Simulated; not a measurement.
**TiSeS monolayer, Janus under biaxial strain in the plane of the sheet**

Aim: how do the optical modes of TiSeS monolayer, Janus shift and split under this strain?

Main program and level: unnamed code; DFT PBEsol, scalar-relativistic, plane waves, PAW; PAW set soft_1.

### Step 1. Starting point

The cell holds 3 atoms: 1 Ti, 1 S and 1 Se. Its edges and angles: a = 3.500 Å, b = 3.500 Å, c = 30.000 Å, α = 90.0°, β = 90.0°, γ = 120.0°. Vacuum lies along c. The height across the vacuum is the one that the program set for its solve, not the one typed.

### Step 2. A rough relaxation first

The start is far from rest, so a relaxation with loose tolerances brings it close first. The program lengthens the typed cell of 20.0 Å along the normal to 30.0 Å, as its cut-off of the electrostatics needs, and moves no atom.

File input.yaml:

```yaml
crystal:
  lattice:
    - [3.5, 0.0, 0.0]
    - [-1.75, 3.03109, 0.0]
    - [0.0, 0.0, 20.0]
  atoms:
    - { symbol: Ti, position: [0.0, 0.0, 0.5] }
    - { symbol: S, position: [0.333333, 0.666667, 0.575] }
    - { symbol: Se, position: [0.666667, 0.333333, 0.42] }
  periodic: [true, true, false]
kpoints:
  mp_grid: { grid: [6, 6, 1] }
hamiltonian:
  xc: pbesol
  pseudopotentials: { kind: paw, paw: { folder: soft_1 }, xc_functional: pbe }
scf:
  occupations: { method: gaussian, width: 0.1 }
output:
  forces: true
  stress: true
  eigenvalues: true
relax:
  adjacent_minimum: "off"
  f_tol: 0.05
  max_steps: 80
  cell: { stress_2d_tol: 0.02 }
```

On the command line:

```bash
dft run input.yaml --threads 8 --pin off --max-ram 16384MiB --backend cpu --events-out ev --progress --plain --runs-dir out
```

Numbers of over 12 decimals in the logs are rounded to 6 here.

What it wrote:

```text
[...]
F+E_penalty+E_count = -8786.69934223 eV   max|allowed force component| = 3.776e-4 eV/Å   (the final SCF, on the basis selected at the relaxed cell)
  cell:  # Å, volume = 301.1739 Å³
    - [3.404731, 0.0, 0]
    - [-1.702365, 2.948583, 0]
    - [0, 0, 30.0]
  atoms:
    - { symbol: Ti, position: [2.1782715435791476e-18, 0, 0.335316] }
    - { symbol: S, position: [0.333333, 0.666667, 0.380284] }
    - { symbol: Se, position: [0.666667, 0.333333, 0.281067] }
[key lines of the parts left out:]
SCF converged after 8 iterations
Free energy (F): -8786.699342 eV
Fermi energy:    -5.466095 eV
P = ½ c Tr σ = 0.0038 N/m
```

Elapsed: 5.2 s, on 8 threads of INTEL XEON PLATINUM 8581C at 2.10GHz (Emerald Rapids), shared host; peak memory 0.74 GiB.

The steps of the relaxation:

| step | energy less that of the first step (eV) | largest force component (eV/Å) | volume (Å³) |
| --- | --- | --- | --- |
| 1 | 0.0000 | 1.5812 | 318.26 |
| 2 | -0.1653 | 0.7449 | 309.35 |
| 3 | -0.2074 | 0.0341 | 301.79 |
| 4 | -0.2075 | 0.0077 | 301.07 |
| 5 | -0.2075 | 0.0004 | 301.17 |
| 6* | -0.2069 | 0.0004 | 301.17 |

Relaxation steps marked * repeat the geometry before them on a plane-wave basis chosen anew for their cell, so energy and pressure can jump there.

The run keeps the 6 symmetry operations that it works with, so distortions that break them were not tested.

| cell as run | before | after | change |
| --- | --- | --- | --- |
| a (Å) | 3.500 | 3.405 | -2.7 % |
| b (Å) | 3.500 | 3.405 | -2.7 % |

The atoms that moved most (Å, along periodic axes as changes of fractional coordinates times the final cell, across vacuum about the mean position):

| atom | dx | dy | dz | length |
| --- | --- | --- | --- | --- |
| S2 | 0.000 | 0.000 | -0.091 | 0.091 |
| Ti1 | 0.000 | 0.000 | 0.059 | 0.059 |
| Se3 | 0.000 | 0.000 | 0.032 | 0.032 |

The relaxed structure:

```xyz
3
Lattice="3.4047 0.0000 0.0000 -1.7024 2.9486 0.0000 0.0000 0.0000 30.0000" Properties=species:S:1:pos:R:3
Ti    0.0000    0.0000   10.0595
S     0.0000    1.9657   11.4085
Se    1.7024    0.9829    8.4320
```

Numbers from this step:

- gap on the k-mesh: 0 eV
- area per atom: 3.346 Å²

The relaxation ends with a largest force component of 3.8e-4 eV/Å.

### Step 3. Relaxation

Harmonic phonons are second derivatives at a point where the forces vanish, and they are wanted at zero stress, so atoms and cell are relaxed first.

File input.yaml:

```yaml
crystal:
  lattice:
    - [3.404730566, 0.0, 0.0]
    - [-1.702365283, 2.9485831632, 0.0]
    - [0.0, 0.0, 30.0]
  atoms:
    - { symbol: Ti, position: [0.0, 0.0, 0.3353156786] }
    - { symbol: S, position: [0.3333333333, 0.6666666667, 0.380284383] }
    - { symbol: Se, position: [0.6666666667, 0.3333333333, 0.2810666051] }
  periodic: [true, true, false]
kpoints:
  mp_grid: { grid: [15, 15, 1] }
hamiltonian:
  xc: pbesol
  pseudopotentials: { kind: paw, paw: { folder: soft_1 }, xc_functional: pbe }
scf:
  occupations: { method: gaussian, width: 0.1 }
output:
  forces: true
  stress: true
  eigenvalues: true
  write_density: true
  write_potential: true
  elf: true
  volumetric_format: npy
relax:
  adjacent_minimum: "off"
  f_tol: 0.005
  max_steps: 80
  cell: { stress_2d_tol: 0.02 }
```

What it wrote:

```text
[...]
Crystal: 3 atoms, lattice volume = 301.174 Å³
Basis set: ecut = 420 eV, 5909 PW (Γ), exchange–correlation on 48×48×432 points (8 copies of the dense FFT grid, shifted against one another)
Bands: 21, of which v1, the nominal top of the filled ones, is band 17 counted from 1 (16 counted from 0)
Symmetry: 6 space group operations
[...]
k-points: 27 of 225 (time reversal used)
[...]
SCF iter   1: F=—  HF=-8787.423667 eV  |F-HF|=—  |Δ(HF+E_count)|=         —  Δρ=2.57e-2  dr2=2.56e0  ethr=3.10e-3  ⟨swp⟩=15.8  Hψ=4833  notcnv=0
[...]
SCF iter   9: F=-8786.706329 eV  HF=-8786.706329 eV  |F-HF|=1.84e-7  |Δ(HF+E_count)|=   1.28e-6  Δρ=3.13e-6  dr2=3.17e-8  ethr=2.94e-10  ⟨swp⟩=16.9  Hψ=6487  notcnv=0
SCF 1 converged in 9 iterations: F = -8786.706329 eV  dr2 = 3.17e-8
[...]
relax step   1: F+E_penalty+E_count = -8786.70632950 eV  Δ(F+E_penalty+E_count) = +0.000e0 eV  max|allowed force component| = 1.697e-2 eV/Å  Δτ_max = 0.0000 Å  P = +0.054 N/m  Ω = 301.174 Å³  fix = [c, alpha, beta]  reactions: c +0.000 N/m  (9 SCF iters, dr2 threshold 1.00e-7 eV, accepted)
Crystal: 3 atoms, lattice volume = 301.796 Å³
[...]
SCF iter   6: F=-8786.706390 eV  HF=-8786.706390 eV  |F-HF|=6.11e-9  |Δ(HF+E_count)|=   1.22e-8  Δρ=5.00e-7  dr2=1.13e-9  ethr=5.30e-11  ⟨swp⟩=17.7  Hψ=5325  notcnv=0
SCF 2 converged in 6 iterations: F = -8786.706390 eV  dr2 = 1.13e-9
relax step   2: F+E_penalty+E_count = -8786.70638990 eV  Δ(F+E_penalty+E_count) = -6.040e-5 eV  max|allowed force component| = 1.506e-2 eV/Å  Δτ_max = 0.0042 Å  P = +0.040 N/m  Ω = 301.796 Å³  energy of the carried Pulay correction = -2.122e-5 eV  fix = [c, alpha, beta]  reactions: c +0.000 N/m  (6 SCF iters, dr2 threshold 1.80e-8 eV, accepted)
Crystal: 3 atoms, lattice volume = 301.819 Å³
[...]
SCF iter   4: F=-8786.706402 eV  HF=-8786.706402 eV  |F-HF|=6.13e-10  |Δ(HF+E_count)|=   1.02e-7  Δρ=1.45e-6  dr2=1.21e-8  ethr=4.17e-11  ⟨swp⟩=15.9  Hψ=6154  notcnv=0
SCF 3 converged in 4 iterations: F = -8786.706402 eV  dr2 = 1.21e-8
relax step   3: F+E_penalty+E_count = -8786.70640192 eV  Δ(F+E_penalty+E_count) = -1.202e-5 eV  max|allowed force component| = 3.630e-3 eV/Å  Δτ_max = 0.0008 Å  P = +0.016 N/m  Ω = 301.819 Å³  energy of the carried Pulay correction = -2.201e-5 eV  fix = [c, alpha, beta]  reactions: c +0.000 N/m  (4 SCF iters, dr2 threshold 1.42e-8 eV, accepted)
[...]
SCF iter   8: F=-8786.706424 eV  HF=-8786.706424 eV  |F-HF|=2.91e-11  |Δ(HF+E_count)|=   2.39e-9  Δρ=4.72e-9  dr2=1.11e-13  ethr=1.00e-12  ⟨swp⟩=12.5  Hψ=3462  notcnv=0
SCF 4 converged in 8 iterations: F = -8786.706424 eV  dr2 = 1.11e-13
relax step   4: F+E_penalty+E_count = -8786.70642369 eV  Δ(F+E_penalty+E_count) = -2.177e-5 eV  max|allowed force component| = 3.606e-3 eV/Å  Δτ_max = 0.0000 Å  P = +0.016 N/m  Ω = 301.819 Å³  fix = [c, alpha, beta]  reactions: c +0.000 N/m  stress off target by 1.57e-2 N/m on what of the cell is left free  SCF on the basis re-selected at this cell (its energy is not comparable with the rows above)  (8 SCF iters)
basis re-selected at this cell: Δ(F+E_penalty+E_count) = -2.177e-5 eV, ΔP = -0.000 N/m vs the last step (what re-selecting the basis moved, of the pressure what is left beyond the Pulay correction that the steps carried, after the strain that the cell walked since its last selection, with what the two solves' SCF thresholds leave and, on support functions, any second-order correction that the steps lacked; it is no m [...]
SCF converged after 8 iterations
Free energy (F): -8786.706424 eV
[...]
Internal energy: -8786.701881 eV  (E = F + TS)
E sigma→0 (E₀):  -8786.704152 eV
Entropy (-TS):   -0.004543 eV (-1.514 meV/atom)
Fermi energy:    -5.444282 eV
[...]
--- Forces (eV/Å), atoms counted from 1 ---
  atom   1  Ti     0.00000000    -0.00000000     0.00244602
  atom   2  S      0.00000000    -0.00000000     0.00116026
  atom   3  Se     0.00000000     0.00000000    -0.00360612
  max |Σ_I F_I| component: 1.62e-7 eV/Å
--- 2D stress c σ (N/m, compression-positive) ---
        0.015651       0.000000      -0.000000
        0.000000       0.015651       0.000000
       -0.000000       0.000000       0.000000
  P = ½ c Tr σ = 0.0157 N/m
--- Band table (eV; the first three rows and the last of 27) ---
  k-point 0: bands = [... 13 lower, -8.1092, -7.1104, -4.9798, -4.9798, -4.9319, -4.9319, -4.4500, -1.6999]
  k-point 1: bands = [... 13 lower, -8.0951, -6.9453, -5.6200, -5.4037, -4.7823, -4.5247, -4.2503, -1.9614]
  k-point 2: bands = [... 13 lower, -8.0614, -6.7736, -6.4756, -5.8146, -4.8431, -4.1714, -4.0158, -2.4053]
  k-point 26: bands = [... 13 lower, -9.6103, -8.3126, -7.9629, -7.8273, -4.2298, -3.9409, -3.8438, -2.3700]
--- Relaxed structure (3 steps of the walk, 3 accepted, 1 SCFs on fresh bases) ---
[...]
cell:  # Å, volume = 301.8194 Å³
    - [3.408377, 0.0, 0]
    - [-1.704189, 2.951741, 0]
    - [0, 0, 30.0]
  atoms:
    - { symbol: Ti, position: [0, 0, 0.335314] }
    - { symbol: S, position: [0.333333, 0.666667, 0.380173] }
    - { symbol: Se, position: [0.666667, 0.333333, 0.281179] }
```

Elapsed: 8.9 s, on 8 threads; peak memory 0.89 GiB; 62 s of CPU time.

The steps of the relaxation:

| step | energy less that of the first step (eV) | largest force component (eV/Å) | volume (Å³) |
| --- | --- | --- | --- |
| 1 | 0.0000 | 0.0170 | 301.17 |
| 2 | -0.0001 | 0.0151 | 301.80 |
| 3 | -0.0001 | 0.0036 | 301.82 |
| 4* | -0.0001 | 0.0036 | 301.82 |

Relaxation steps marked * repeat the geometry before them on a plane-wave basis chosen anew for their cell, so energy and pressure can jump there.

The run keeps the 6 symmetry operations that it works with, so distortions that break them were not tested.

| cell as run | before | after | change |
| --- | --- | --- | --- |
| a (Å) | 3.405 | 3.408 | +0.1 % |
| b (Å) | 3.405 | 3.408 | +0.1 % |

The relaxed structure:

```xyz
3
Lattice="3.4084 0.0000 0.0000 -1.7042 2.9517 0.0000 0.0000 0.0000 30.0000" Properties=species:S:1:pos:R:3
Ti    0.0000    0.0000   10.0594
S     0.0000    1.9678   11.4052
Se    1.7042    0.9839    8.4354
```

Numbers from this step:

```yaml
area_per_atom: 3.354 Å²
```

ELF in the ac plane at fractional y = 0.333, with atoms of Se within 0.2 Å of it. It is the smooth field of the valence electrons, not physical close to the nuclei.

Ten even steps from '0' (0.00) to '9' (0.81), each cell a mean:
```
00000000000000
00000000000000
00000000000000
00000000000000
00000000000000
00000000000000
00000000000000
00000000000000
00000000000000
00000000000000
00000000000000
00000000000000
00000000000000
23332100000001
89999741000136
34444322111223
42123678767776
73126898766899
20001357888764
00000000011000
00000000000000
00000000000000
00000000000000
00000000000000
```
Columns run along a (3.4 Å), rows up along c (30.0 Å). Atoms in or near the plane, at fractional coordinates: Se at (0.67, 0.28).

Valence density in the ac plane at fractional y = 0.333, with atoms of Se within 0.2 Å of it. It is the smooth field of the valence electrons, not physical close to the nuclei.

Ten steps, logarithmic in the rise over the least value, from '_' (0 e/Å³) to '@' (21 e/Å³), each cell a mean:
```
____________________________
____________________________
____________________________
____________________________
____________________________
____________________________
____________________________
____________________________
____________________________
____________________________
____________________________
____________________________
____________________________
____________________________
..::::::......____________..
..::::::::......________....
..........::::--++****==::::
....____..::--++%%@@@@**--::
____________________________
____________________________
____________________________
____________________________
____________________________
____________________________
```
Columns run along a (3.4 Å), rows up along c (30.0 Å). Atoms in or near the plane, at fractional coordinates: Se at (0.67, 0.28).

Electrostatic potential energy in the ac plane at fractional y = 0.333, with atoms of Se within 0.2 Å of it. With pseudopotentials it is smooth inside the atoms' cores, unlike the true potential.

Ten even steps from '0' (-11 eV) to '9' (0 eV), each cell a mean:
```
99999999999999
99999999999999
99999999999999
99999999999999
99999999999999
99999999999999
99999999999999
99999999999999
99999999999999
99999999999999
99999999999999
99999999999999
99999999999999
99999999999999
54345688999887
20001356777764
33333211122112
57886300344101
99999998888889
99999999999999
99999999999999
99999999999999
99999999999999
99999999999999
```
Columns run along a (3.4 Å; values clipped at the 3rd and 97th percentile), rows up along c (30.0 Å). Atoms in or near the plane, at fractional coordinates: Se at (0.67, 0.28).

### Step 4. Tight relaxation

Phonons need small forces and stress, so the relaxation is finished with tight tolerances on 15×15×1 k points.

input.yaml, the sections that differ from step 3:

```yaml
crystal:
  lattice:
    - [3.4083771371, 0.0, 0.0]
    - [-1.7041885686, 2.9517411864, 0.0]
    - [0.0, 0.0, 30.0]
  atoms:
    - { symbol: Ti, position: [0.0, 0.0, 0.335314477] }
    - { symbol: S, position: [0.3333333333, 0.6666666667, 0.38017272] }
    - { symbol: Se, position: [0.6666666667, 0.3333333333, 0.2811794697] }
  periodic: [true, true, false]
scf:
  occupations: { method: methfessel_paxton, width: 0.2 }
relax:
  adjacent_minimum: "off"
  f_tol: 0.001
  max_steps: 60
  cell: { stress_2d_tol: 0.002 }
# kpoints, hamiltonian, output: as in step 3
```

What it wrote:

```text
[...]
Crystal: 3 atoms, lattice volume = 301.819 Å³
Basis set: ecut = 420 eV, 5909 PW (Γ), exchange–correlation on 48×48×432 points (8 copies of the dense FFT grid, shifted against one another)
Bands: 21, of which v1, the nominal top of the filled ones, is band 17 counted from 1 (16 counted from 0)
Symmetry: 6 space group operations
[...]
k-points: 27 of 225 (time reversal used)
[...]
--- Relaxed structure (4 steps of the walk, 4 accepted, 1 SCFs on fresh bases) ---
[...]
cell:  # Å, volume = 302.0972 Å³
    - [3.409945, 2.8880859708363313e-11, 0]
    - [-1.704973, 2.953099, 0]
    - [0, 0, 30.0]
  atoms:
    - { symbol: Ti, position: [0, 0, 0.335313] }
    - { symbol: S, position: [0.333333, 0.666667, 0.380139] }
    - { symbol: Se, position: [0.666667, 0.333333, 0.281214] }
[key lines of the parts left out:]
SCF converged after 8 iterations
Free energy (F): -8786.704280 eV
Fermi energy:    -5.438118 eV
P = ½ c Tr σ = -0.0001 N/m
```

It took 11 s on 8 threads; peak memory 0.9 GiB; 75 s of CPU time.

Little changed from the start: no atom moved by 0.005 Å and no cell edge by 0.1 %.

Numbers from this step:

```yaml
area_per_atom: 3.357 Å²
```

Valence density in the ac plane at fractional y = 0.000, with atoms of Ti within 0.2 Å of it. It is the smooth field of the valence electrons, not physical close to the nuclei.

Ten steps, logarithmic in the rise over the least value, from '0' (0.00 × 1e0 e/Å³) to '9' (5.97 × 1e0 e/Å³), each cell a mean:
```
00000000000000
00000000000000
00000000000000
00000000000000
00000000000000
00000000000000
00000000000000
00000000000000
00000000000000
00000000000000
00000000000000
00000000000000
00000000000000
00000000000000
11223344433221
99854333334689
88643333333578
11223344433221
00000000000000
00000000000000
00000000000000
00000000000000
00000000000000
00000000000000
```
Columns run along a (3.4 Å), rows up along c (30.0 Å). Atoms in or near the plane, at fractional coordinates: Ti at (0.00, 0.34).

Electrostatic potential energy in the ac plane at fractional y = 0.000, with atoms of Ti within 0.2 Å of it. With pseudopotentials it is smooth inside the atoms' cores, unlike the true potential.

Ten even steps from '_' (-17 eV) to '@' (0 eV), each cell a mean:
```
@@@@@@@@@@@@@@@@@@@@@@@@@@@@
@@@@@@@@@@@@@@@@@@@@@@@@@@@@
@@@@@@@@@@@@@@@@@@@@@@@@@@@@
@@@@@@@@@@@@@@@@@@@@@@@@@@@@
@@@@@@@@@@@@@@@@@@@@@@@@@@@@
@@@@@@@@@@@@@@@@@@@@@@@@@@@@
@@@@@@@@@@@@@@@@@@@@@@@@@@@@
@@@@@@@@@@@@@@@@@@@@@@@@@@@@
@@@@@@@@@@@@@@@@@@@@@@@@@@@@
@@@@@@@@@@@@@@@@@@@@@@@@@@@@
@@@@@@@@@@@@@@@@@@@@@@@@@@@@
@@@@@@@@@@@@@@@@@@@@@@@@@@@@
@@@@@@@@@@@@@@@@@@@@@@@@@@@@
@@@@@@@@@@@@@@@@@@@@@@@@@@@@
%%%%%%%%####******##%%%%%%%%
______..--++******++::..____
....::--==********++==::::..
@@@@%%%%##**++==++**##%%%%@@
@@@@@@@@@@@@@@@@@@@@@@@@@@@@
@@@@@@@@@@@@@@@@@@@@@@@@@@@@
@@@@@@@@@@@@@@@@@@@@@@@@@@@@
@@@@@@@@@@@@@@@@@@@@@@@@@@@@
@@@@@@@@@@@@@@@@@@@@@@@@@@@@
@@@@@@@@@@@@@@@@@@@@@@@@@@@@
```
Columns run along a (3.4 Å; values clipped at the 3rd and 97th percentile), rows up along c (30.0 Å). Atoms in or near the plane, at fractional coordinates: Ti at (0.00, 0.34).

ELF in the ac plane at fractional y = 0.000, with atoms of Ti within 0.2 Å of it. It is the smooth field of the valence electrons, not physical close to the nuclei.

Ten even steps from '_' (0.00) to '@' (0.77), each cell a mean:
```
____________________________
____________________________
____________________________
____________________________
____________________________
____________________________
____________________________
____________________________
____________________________
____________________________
____________________________
____________________________
____________________________
________..::------::..______
__..::==##@@@@@@@@@@##==..__
******==--==******==--==****
==========**####**++========
....::++##%%@@@@@@%%##==::..
________..--====--::..______
____________________________
____________________________
____________________________
____________________________
____________________________
```
Columns run along a (3.4 Å), rows up along c (30.0 Å). Atoms in or near the plane, at fractional coordinates: Ti at (0.00, 0.34).

The largest force component left is 0.21 meV/Å, within the tolerances set.

(Part 1 of 2 ends here.)

[Logs are printed without paths, hosts, clocks, repeated set-up lines and the standing remarks that a program may print on its own settings, such as how far it seeks lower states.]

[Hosts, paths, dates, database ids (printed as entryN), source tags and the programs' standing remarks are cut or masked in the printed files.]
